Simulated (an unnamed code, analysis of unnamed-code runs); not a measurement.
# Interstitial Mn in Si: charge-transition level against experiment

Aim: the charge-transition level of interstitial Mn in Si, to be set beside the measurement. Set-up: PBE, 32-site cell, PBE lattice, 420 eV, k: the zone centre alone. The model is a cell of 32 host atoms with 1 Mn put in. The level is the Fermi energy at which two charge states have equal formation energy, after a correction for the images of the charge.

Measured beforehand: (+1/0) level below the conduction-band bottom: 0.42 eV, by DLTS (quoted in “Electronic structure of transition-atom impurities in semiconductors: Substitutional 3d impurities in silicon”, 1983, A. Zunger and U. Lindefelt, quoting earlier work (1981)).

Calculated with the unnamed code; plane-wave PAW DFT, PBE; relaxation of all atoms of a defect supercell.

## (1) Starting point

The cell holds 33 atoms: 32 Si and 1 Mn. Cell: a = 9.474 Å, b = 9.474 Å, c = 9.474 Å, α = 109.5°, β = 109.5°, γ = 109.5°. It derives from Si (space group Fd-3m). Nearest the centre at fractional (0.250, 0.250, 0.250): Mn33 at 0.00 Å, Si6 at 2.37 Å, Si5 at 2.37 Å, Si2 at 2.37 Å, Si11 at 2.37 Å, Si21 at 2.73 Å, Si18 at 2.73 Å, Si17 at 2.73 Å. The cell carries charge +1.

The host's primitive cell comes from a first run (plane-wave PAW DFT, PBE; relaxation of the host's cell and atoms): vectors of 3.868, 3.868 and 3.868 Å. That is 20.46 Å³ an atom, 2.2 % over the diffraction cell's volume. The supercell is built on it.

## (2) Relaxation, charge +1

Every later number rests on the structure around the defect, so the atoms are relaxed at the host's lattice first.

The input, relax0/input.yaml:

```yaml
relax:
  f_tol: 0.02
  max_steps: 80
  random_displacement: { amplitude: 0.02, seed: 775 }
crystal:
  lattice:
    - [-5.46978324, 5.46978324, 5.46978324]
    - [5.46978324, -5.46978324, 5.46978324]
    - [5.46978324, 5.46978324, -5.46978324]
  atoms:
    - { symbol: Si, position: [0.0, 0.0, 0.5] }
    - { symbol: Si, position: [0.0, 0.25, 0.25] }
    - { symbol: Si, position: [0.0, 0.5, 0.0] }
    - { symbol: Si, position: [0.0, 0.75, 0.75] }
    - { symbol: Si, position: [0.25, 0.0, 0.25] }
    - { symbol: Si, position: [0.25, 0.25, 0.0] }
    - { symbol: Si, position: [0.25, 0.5, 0.75] }
    - { symbol: Si, position: [0.25, 0.75, 0.5] }
    - { symbol: Si, position: [0.5, 0.0, 0.0] }
    - { symbol: Si, position: [0.5, 0.25, 0.75] }
    - { symbol: Si, position: [0.5, 0.5, 0.5] }
    - { symbol: Si, position: [0.5, 0.75, 0.25] }
    - { symbol: Si, position: [0.75, 0.0, 0.75] }
    - { symbol: Si, position: [0.75, 0.25, 0.5] }
    - { symbol: Si, position: [0.75, 0.5, 0.25] }
    - { symbol: Si, position: [0.75, 0.75, 0.0] }
    - { symbol: Si, position: [0.0, 0.0, 0.25] }
    - { symbol: Si, position: [0.0, 0.25, 0.0] }
    - { symbol: Si, position: [0.0, 0.5, 0.75] }
    - { symbol: Si, position: [0.0, 0.75, 0.5] }
    - { symbol: Si, position: [0.25, 0.0, 0.0] }
    - { symbol: Si, position: [0.25, 0.25, 0.75] }
    - { symbol: Si, position: [0.25, 0.5, 0.5] }
    - { symbol: Si, position: [0.25, 0.75, 0.25] }
    - { symbol: Si, position: [0.5, 0.0, 0.75] }
    - { symbol: Si, position: [0.5, 0.25, 0.5] }
    - { symbol: Si, position: [0.5, 0.5, 0.25] }
    - { symbol: Si, position: [0.5, 0.75, 0.0] }
    - { symbol: Si, position: [0.75, 0.0, 0.5] }
    - { symbol: Si, position: [0.75, 0.25, 0.25] }
    - { symbol: Si, position: [0.75, 0.5, 0.0] }
    - { symbol: Si, position: [0.75, 0.75, 0.75] }
    - { symbol: Mn, position: [0.25, 0.25, 0.25], spin: 4.0 }
  host:
    repeats: [1, 1, 1]
    atoms:
      - { symbol: Si, position: [0.0, 0.0, 0.5] }
      - { symbol: Si, position: [0.0, 0.25, 0.25] }
      # ... 30 more atoms of the perfect host
total_charge: 1
basis:
  ecutwfc: 420
  xc_grid: 2
hamiltonian:
  xc: pbe
kpoints:
  mp_grid: { grid: [1, 1, 1] }
magnetization:
  spin_polarized: true
  initial_magnetization: 4
  spin_locking: { lock_magnetization: hard }
scf:
  occupations: { method: fermi_dirac, width: 0.01 }
  max_iter: 60
output:
  forces: true
  charged_corrections:
    epsilon: 12.98
    static_epsilon: 12.98
    defect_position: [0.25, 0.25, 0.25]
  eigenvalues: true
checkpoint:
  write: "../relax0.run"
  compress: false
  write_wavefunctions: true
  write_every: 100000
```

Launch:

```
$ dft run input.yaml --threads 2 --pin off --max-ram 4710MiB --backend cpu --events-out ev --progress --plain --runs-dir out
```

Numbers of over 12 decimals in the logs are rounded to 6 here.

The log of the run:

```text
[... repeated set-up lines and file paths are left out, and long positions are rounded to six places ...]
Engine: dft, aarch64-unknown-linux-gnu
Pseudopotentials: kind: paw
Pseudopotential: Si, paw, valence charge 4, recommended cutoff 420 eV (normal), Si.paw
Pseudopotential: Mn, paw, valence charge 15, recommended cutoff 420 eV (normal), Mn.paw
Functional definition: PBE
  parameter kappa = 0.804
  parameter beta = 0.066725
  exchange = pbe_x(kappa = kappa, mu = beta*pi^2/3)
  correlation = pbe_c(beta = beta)
Crystal: 33 atoms, lattice volume = 654.591 Å³
Basis set: ecut = 420 eV, 12839 PW (Γ), exchange–correlation on 128×128×128 points (8 copies of the dense FFT grid, shifted against one another)
Bands: 106, of which v1, the nominal top of the filled ones, is band 71 counted from 1 (70 counted from 0)
Symmetry: 1 space group operations
k-points: 1
Non-local potential: Si, projectors of the file, l = 0: 2, l = 1: 2, l = 2: 2
Non-local potential: Mn, projectors of the file, l = 0: 3, l = 1: 2, l = 2: 3, l = 3: 1
PAW form: soft (Blöchl's): semilocal exchange-correlation on the pseudo side does not see the compensation charge
PAW one-centre angular grid: Si, 110 points (default); XC on 64 Gauss nodes
PAW one-centre angular grid: Mn, 590 points (default); XC on 64 Gauss nodes
Initial density: superposition of atomic densities (chi_scale 0.1, normalization cell)
Starting moments: Σ|m| = 4 μB on 1 of 33 sites
Initial wavefunctions: pseudopotential atomic-orbital guess
Functional: x = pbe(κ = 0.804, μ = 0.219515), c = pbe(β = 0.066725)
SCF iter   1: F=—  HF=-24246.628603 eV  |F-HF|=—  |Δ(HF+E_count)|=         —  Δρ=2.60e-2 (↑2.48e-2 ↓2.60e-2)  dr2=1.89e1  dr2_m=1.02e-1  M=4.000 μB ∫|m|=4.661 μB  β_m=0.30  ethr=3.10e-3  ⟨swp⟩=7.0  Hψ=1041  notcnv=0  defer=11
preconditioner: auto → Kerker (q_TF=auto, 2.115 Å⁻¹)  [metal: Δε(μ)=0.012 eV  Ē_g=7.936 eV  σ=0.010 eV  W_gap=0.29  n_scr=86 (ndim 8)  ℏωp=16.8 eV  f_vac=0.000  D(μ)=51.87/eV (n_scr^D=602)]
spin=Collinear: Kerker preconditioning applied to the charge; magnetization (m = ρ↑ − ρ↓) channel mixes plain (no charge-response kernel on spin).
SCF iter   2: F=—  HF=-24246.701769 eV  |F-HF|=—  |Δ(HF+E_count)|=   7.32e-2  Δρ=1.97e-2 (↑1.86e-2 ↓1.97e-2)  dr2=1.10e1  dr2_m=1.73e-1  M=4.000 μB ∫|m|=4.762 μB  β_m=0.65  ethr=3.10e-3  ⟨swp⟩=2.5  Hψ=319  notcnv=0  defer=43
SCF iter   3: F=—  HF=-24246.030627 eV  |F-HF|=—  |Δ(HF+E_count)|=   6.71e-1  Δρ=1.31e-2 (↑9.45e-3 ↓1.31e-2)  dr2=4.80e0  dr2_m=3.47e-2  M=4.000 μB ∫|m|=4.963 μB  β_m=0.56  ethr=3.10e-3  ⟨swp⟩=2.5  Hψ=341  notcnv=0  defer=54
SCF iter   4: F=—  HF=-24245.550676 eV  |F-HF|=—  |Δ(HF+E_count)|=   4.80e-1  Δρ=7.50e-3 (↑7.50e-3 ↓3.22e-3)  dr2=3.89e-1  dr2_m=1.04e-1  M=4.000 μB ∫|m|=5.025 μB  β_m=0.78  ethr=3.10e-3  ⟨swp⟩=3.5  Hψ=412  notcnv=0  defer=54
SCF iter   5: F=—  HF=-24245.734150 eV  |F-HF|=—  |Δ(HF+E_count)|=   1.83e-1  Δρ=2.37e-3 (↑2.37e-3 ↓6.86e-4)  dr2=4.27e-2  dr2_m=9.76e-3  M=4.000 μB ∫|m|=4.926 μB  β_m=0.86  ethr=2.74e-4  ⟨swp⟩=2.5  Hψ=386  notcnv=0  defer=54
SCF iter   6: F=—  HF=-24245.757415 eV  |F-HF|=—  |Δ(HF+E_count)|=         —  Δρ=1.15e-3 (↑1.15e-3 ↓7.84e-4)  dr2=2.52e-3  dr2_m=5.44e-3  M=4.000 μB ∫|m|=4.852 μB  β_m=0.86  ethr=3.01e-5  ⟨swp⟩=2.5  Hψ=375  notcnv=0  defer=54
Mixer restart at iter 6: flushing history
SCF iter   7: F=—  HF=-24245.758162 eV  |F-HF|=—  |Δ(HF+E_count)|=   7.47e-4  Δρ=7.96e-4 (↑5.93e-4 ↓7.96e-4)  dr2=1.26e-2  dr2_m=1.19e-4  M=4.000 μB ∫|m|=4.834 μB  β_m=0.86  ethr=1.78e-6  ⟨swp⟩=2.5  Hψ=384  notcnv=0  defer=54
SCF iter   8: F=—  HF=-24245.759512 eV  |F-HF|=—  |Δ(HF+E_count)|=   1.35e-3  Δρ=1.34e-3 (↑1.34e-3 ↓2.91e-4)  dr2=1.58e-2  dr2_m=1.73e-3  M=4.000 μB ∫|m|=4.825 μB  β_m=0.42  ethr=1.78e-6  ⟨swp⟩=3.0  Hψ=410  notcnv=0  defer=54
SCF iter   9: F=—  HF=-24245.758101 eV  |F-HF|=—  |Δ(HF+E_count)|=   1.41e-3  Δρ=2.51e-4 (↑2.51e-4 ↓1.41e-4)  dr2=1.39e-4  dr2_m=2.16e-4  M=4.000 μB ∫|m|=4.824 μB  β_m=0.76  ethr=1.78e-6  ⟨swp⟩=3.0  Hψ=410  notcnv=0  defer=54
SCF iter  10: F=—  HF=-24245.758188 eV  |F-HF|=—  |Δ(HF+E_count)|=   8.70e-5  Δρ=7.15e-5 (↑7.15e-5 ↓2.68e-5)  dr2=5.78e-5  dr2_m=6.29e-6  M=4.000 μB ∫|m|=4.816 μB  β_m=0.88  ethr=9.81e-8  ⟨swp⟩=2.0  Hψ=362  notcnv=0  defer=54
SCF iter  11: F=—  HF=-24245.758196 eV  |F-HF|=—  |Δ(HF+E_count)|=   7.43e-6  Δρ=1.66e-5 (↑1.07e-5 ↓1.66e-5)  dr2=4.33e-6  dr2_m=3.52e-7  M=4.000 μB ∫|m|=4.815 μB  β_m=0.94  ethr=4.07e-8  ⟨swp⟩=2.0  Hψ=266  notcnv=0  defer=54
SCF iter  12: F=—  HF=-24245.758197 eV  |F-HF|=—  |Δ(HF+E_count)|=   1.24e-6  Δρ=1.47e-5 (↑1.47e-5 ↓1.29e-5)  dr2=5.00e-6  dr2_m=1.61e-7  M=4.000 μB ∫|m|=4.815 μB  β_m=0.94  ethr=3.05e-9  ⟨swp⟩=2.5  Hψ=358  notcnv=0  defer=54
SCF iter  13: F=-24245.758197 eV  HF=-24245.758198 eV  |F-HF|=4.79e-7  |Δ(HF+E_count)|=   7.11e-7  Δρ=7.80e-6 (↑1.46e-6 ↓7.80e-6)  dr2=7.48e-7  dr2_m=8.19e-8  M=4.000 μB ∫|m|=4.815 μB  ethr=3.05e-9  ⟨swp⟩=13.0  Hψ=1305  notcnv=0
SCF 1 converged in 13 iterations: F = -24245.758197 eV  dr2 = 7.48e-7
  greatest PAW one-centre occupation: 1.002 electrons in one spin orbital (limit 2), on the Mn atom at site 32 (counted from 0), in its partial waves of l = 1
relax step   1: F+E_penalty+E_count = -24245.75819706 eV  Δ(F+E_penalty+E_count) = +0.000e0 eV  max|allowed force component| = 9.817e-1 eV/Å  Δτ_max = 0.0000 Å  (13 SCF iters, dr2 threshold 1.00e-5 eV, accepted)
[... the SCF cycles and remarks between the steps are left out from here to the last step ...]
relax step   2: F+E_penalty+E_count = -24245.94641125 eV  Δ(F+E_penalty+E_count) = -1.882e-1 eV  max|allowed force component| = 3.686e-1 eV/Å  Δτ_max = 0.0539 Å  (8 SCF iters, dr2 threshold 6.02e-5 eV, accepted)
relax step   3: F+E_penalty+E_count = -24245.95353662 eV  Δ(F+E_penalty+E_count) = -7.125e-3 eV  max|allowed force component| = 4.666e-1 eV/Å  Δτ_max = 0.1252 Å  (9 SCF iters, dr2 threshold 8.49e-6 eV, accepted)
relax step   4: F+E_penalty+E_count = -24246.00964530 eV  Δ(F+E_penalty+E_count) = -5.611e-2 eV  max|allowed force component| = 6.696e-2 eV/Å  Δτ_max = 0.0534 Å  (8 SCF iters, dr2 threshold 3.07e-5 eV, accepted)
relax step   5: F+E_penalty+E_count = -24246.01148680 eV  Δ(F+E_penalty+E_count) = -1.842e-3 eV  max|allowed force component| = 1.571e-1 eV/Å  Δτ_max = 0.0378 Å  (9 SCF iters, accepted)
relax step   6: F+E_penalty+E_count = -24246.02321514 eV  Δ(F+E_penalty+E_count) = -1.173e-2 eV  max|allowed force component| = 1.593e-1 eV/Å  Δτ_max = 0.0227 Å  (7 SCF iters, dr2 threshold 1.54e-6 eV, accepted)
[...]
SCF iter   4: F=—  HF=-24246.067971 eV  |F-HF|=—  |Δ(HF+E_count)|=   2.05e-6  Δρ=1.34e-5 (↑1.34e-5 ↓7.52e-6)  dr2=2.34e-6  dr2_m=1.00e-7  M=4.000 μB ∫|m|=4.933 μB  β_m=0.70  ethr=3.58e-9  ⟨swp⟩=2.0  Hψ=354  notcnv=0  defer=54
SCF iter   5: F=—  HF=-24246.067972 eV  |F-HF|=—  |Δ(HF+E_count)|=   6.30e-7  Δρ=9.86e-6 (↑9.86e-6 ↓4.92e-6)  dr2=2.45e-7  dr2_m=2.84e-7  M=4.000 μB ∫|m|=4.933 μB  β_m=0.77  ethr=1.65e-9  ⟨swp⟩=2.5  Hψ=355  notcnv=0  defer=54
SCF iter   6: F=—  HF=-24246.067972 eV  |F-HF|=—  |Δ(HF+E_count)|=   3.67e-8  Δρ=5.32e-6 (↑5.32e-6 ↓2.22e-6)  dr2=8.13e-8  dr2_m=7.54e-8  M=4.000 μB ∫|m|=4.933 μB  β_m=0.89  ethr=1.73e-10  ⟨swp⟩=2.0  Hψ=327  notcnv=0  defer=54
SCF iter   7: F=-24246.067972 eV  HF=-24246.067972 eV  |F-HF|=4.86e-8  |Δ(HF+E_count)|=   2.20e-8  Δρ=1.89e-6 (↑1.89e-6 ↓8.84e-7)  dr2=4.74e-8  dr2_m=1.55e-9  M=4.000 μB ∫|m|=4.932 μB  ethr=5.72e-11  ⟨swp⟩=40.0  Hψ=1480  notcnv=0
SCF 14 converged in 7 iterations: F = -24246.067972 eV  dr2 = 4.74e-8
relax step  14: F+E_penalty+E_count = -24246.06797152 eV  Δ(F+E_penalty+E_count) = -3.175e-4 eV  max|allowed force component| = 4.720e-3 eV/Å  Δτ_max = 0.0050 Å  (7 SCF iters, accepted)
SCF converged after 7 iterations
Stability checked in part: among states of this total moment the steps that led to this state did not find it unstable. No probe was made; neither looks for a lower state of another moment (fixed_total_moment; see scf.lower_state_search)
Magnetization: 4.0000 μB (73.0000 up, 69.0000 down)
Absolute magnetization: 4.9447 μB (∫|ρ↑−ρ↓|, with the PAW one-centre terms)
Spin contamination: 0.2871 ħ² per cell (⟨S²⟩ above its minimum at these occupations)
Per-site moments (μB) at R_I (Å): [(0.00835962, 0.975467), (0.053599, 0.965332), (0.00838859, 0.975452), [... 30 left out ...]
Free energy (F): -24246.067972 eV
Harris-Foulkes:  -24246.067972 eV  (|F-HF|=4.86e-8)
Internal energy: -24246.067972 eV  (E = F + TS)
E sigma→0 (E₀):  -24246.067972 eV
Fermi energy:    6.670586 (↑ 6.691981, ↓ 6.586623) eV
--- Per-component energies (eV) ---
  E_band       = -186.110358
  E_kinetic    = 1592.188964
  E_local      = -4817.816297  (includes V_loc(G=0)·N_el)
  E_nonlocal   = 1065.094997
  E_hartree    = 1992.989826
  E_xc         = -1867.746101
  E_vxc        = -1626.373620  (∫ρ·V_xc dr)
  E_paw        = -17713.093707  (= ΣΔE_a)
  E_vpaw       = -385.201575  (= ΣTr[D̂ρ^β])
  E_aug_tail   = 0.000183  (compensation charges beyond the density's cutoff)
  E_ewald      = -4497.685836
  E_smearing   = -0.000000  (= −TS)
  E_closure    = -0.000000  (closes the sum)
  E_deformation_potential = 12.818841  (in the stress; not in F)
  Σ components = -24246.067972   (vs F -24246.067972, Δ=0.00e0)
--- Forces (eV/Å), atoms counted from 1 ---
  atom   1  Si    -0.00045575     0.00145283     0.00351190
  atom   2  Si     0.00157270     0.00027057    -0.00037619
  atom   3  Si    -0.00099439    -0.00074857     0.00032858
  atom   4  Si    -0.00014756     0.00316867     0.00173588
  atom   5  Si    -0.00018423     0.00268307    -0.00205880
  atom   6  Si    -0.00383460    -0.00339195     0.00435192
  atom   7  Si     0.00261796    -0.00046367     0.00157714
  atom   8  Si     0.00471980    -0.00042478    -0.00110981
  atom   9  Si     0.00053158    -0.00299140    -0.00210025
  atom  10  Si    -0.00024875     0.00062128    -0.00051194
  atom  11  Si    -0.00010977     0.00110274    -0.00055202
  atom  12  Si     0.00010229    -0.00452008     0.00037627
  atom  13  Si     0.00254201     0.00038122     0.00085385
  atom  14  Si    -0.00025612     0.00086031    -0.00127438
  atom  15  Si    -0.00328619    -0.00050100    -0.00151954
  atom  16  Si    -0.00250766    -0.00191426    -0.00101671
  atom  17  Si    -0.00048759    -0.00094586    -0.00097142
  atom  18  Si    -0.00131334     0.00096179    -0.00056127
  atom  19  Si    -0.00134589    -0.00205828    -0.00016067
  atom  20  Si     0.00048549    -0.00281105    -0.00409771
  atom  21  Si     0.00000629    -0.00145107    -0.00068711
  atom  22  Si     0.00178919    -0.00044692    -0.00014366
  atom  23  Si    -0.00304850    -0.00107597     0.00021069
  atom  24  Si     0.00068849     0.00180707    -0.00038661
  atom  25  Si    -0.00240168     0.00129038     0.00166041
  atom  26  Si     0.00000270    -0.00088457    -0.00048441
  atom  27  Si     0.00449617     0.00243479     0.00170725
  atom  28  Si    -0.00042587     0.00393800     0.00125678
  atom  29  Si    -0.00230080     0.00139836    -0.00235859
  atom  30  Si    -0.00052596     0.00167072     0.00092259
  atom  31  Si     0.00257144     0.00023469     0.00032898
  atom  32  Si     0.00002232    -0.00014051     0.00332173
  atom  33  Mn     0.00172036     0.00048634    -0.00177890
  max |Σ_I F_I| component: 7.09e-6 eV/Å
--- Charged-cell corrections in eV (Makov–Payne, q = +1.000 e, ε = 12.980) ---
  F (periodic)     = -24246.067972  (uncorrected; the corrections below are reported, never added to it)
  E_corr1          = +0.184526  (monopole, q²α_M/2εL)
  F Makov-Payne    = -24245.883446  (F + E_corr1; no measured alignment; for a localised charge, not one spread in a band: unchecked)
  no potential alignment in this run, which stands beside a crystal: run the host's input off dft write-host-input, and read the two finished runs by dft place-levels (neither reads a slab, a wire or a sheet, whose cell leaves a vacuum)
--- Band table (eV) ---
  k-point 0 ↑: bands = ["-73.5227", "-42.3600", "-42.3598", "-42.2316", [... 98 left out ...] "11.1486", "11.1487", "11.1957", "11.1958"]
  k-point 0 ↓: bands = ["-70.8047", "-39.6785", "-39.6782", "-39.6154", [... 98 left out ...] "11.2494", "11.2497", "11.2696", "11.3280"]
--- Relaxed structure (14 steps of the walk, 11 accepted, 0 SCFs on fresh bases) ---
  F+E_penalty+E_count = -24246.06797152 eV   max|allowed force component| = 4.720e-3 eV/Å
  atoms:
    - { symbol: Si, position: [-0.006337, -0.006573, 0.490258] }
    - { symbol: Si, position: [-0.003516, 0.258062, 0.258102] }
    - { symbol: Si, position: [-0.006284, 0.490225, -0.006487] }
    - { symbol: Si, position: [-0.000624, 0.753279, 0.753304] }
    - { symbol: Si, position: [0.258359, -0.003775, 0.258091] }
    - { symbol: Si, position: [0.258262, 0.257993, -0.003729] }
    - { symbol: Si, position: [0.255474, 0.502544, 0.756074] }
    - { symbol: Si, position: [0.255559, 0.756001, 0.502624] }
    - { symbol: Si, position: [0.490535, -0.006525, -0.006480] }
    - { symbol: Si, position: [0.502901, 0.255218, 0.756053] }
    - { symbol: Si, position: [0.493654, 0.493421, 0.493412] }
    - { symbol: Si, position: [0.502974, 0.756013, 0.255289] }
    - { symbol: Si, position: [0.753529, -0.000901, 0.753305] }
    - { symbol: Si, position: [0.756328, 0.255307, 0.502694] }
    - { symbol: Si, position: [0.756380, 0.502735, 0.255320] }
    - { symbol: Si, position: [0.753593, 0.753349, -0.000725] }
    - { symbol: Si, position: [0.003520, 0.003234, 0.245714] }
    - { symbol: Si, position: [0.003408, 0.245604, 0.003221] }
    - { symbol: Si, position: [0.004797, 0.504091, 0.750740] }
    - { symbol: Si, position: [0.004886, 0.750709, 0.504141] }
    - { symbol: Si, position: [0.245891, 0.003153, 0.003227] }
    - { symbol: Si, position: [0.243395, 0.243060, 0.739715] }
    - { symbol: Si, position: [0.247173, 0.504888, 0.504975] }
    - { symbol: Si, position: [0.243457, 0.739666, 0.243141] }
    - { symbol: Si, position: [0.504313, 0.004485, 0.750684] }
    - { symbol: Si, position: [0.505171, 0.246941, 0.504927] }
    - { symbol: Si, position: [0.505140, 0.504814, 0.246866] }
    - { symbol: Si, position: [0.504278, 0.750619, 0.004500] }
    - { symbol: Si, position: [0.750903, 0.004562, 0.504119] }
    - { symbol: Si, position: [0.739948, 0.243207, 0.243197] }
    - { symbol: Si, position: [0.750904, 0.504057, 0.004516] }
    - { symbol: Si, position: [0.741513, 0.741246, 0.741351] }
    - { symbol: Mn, position: [0.237774, 0.237491, 0.237539] }
```

Run time: 2 min. Hardware: 2 threads of Arm Neoverse V2, shared host; peak memory 0.82 GiB; 3.8 min of CPU time.

The run converged, but on settings that a careful run would not use, so its numbers are not the defect's.

(Continued in part 2 of 2.)

[Logs are printed without paths, hosts, clocks, repeated set-up lines and the standing remarks that a program may print on its own settings, such as how far it seeks lower states.]

[Hosts, paths, dates, database ids (printed as entryN), source tags and the programs' standing remarks are cut or masked in the printed files.]

[For some hosts the program warned that the k-mesh of the response run may be too coarse for force constants and the static dielectric constant; such warnings are not shown here.]
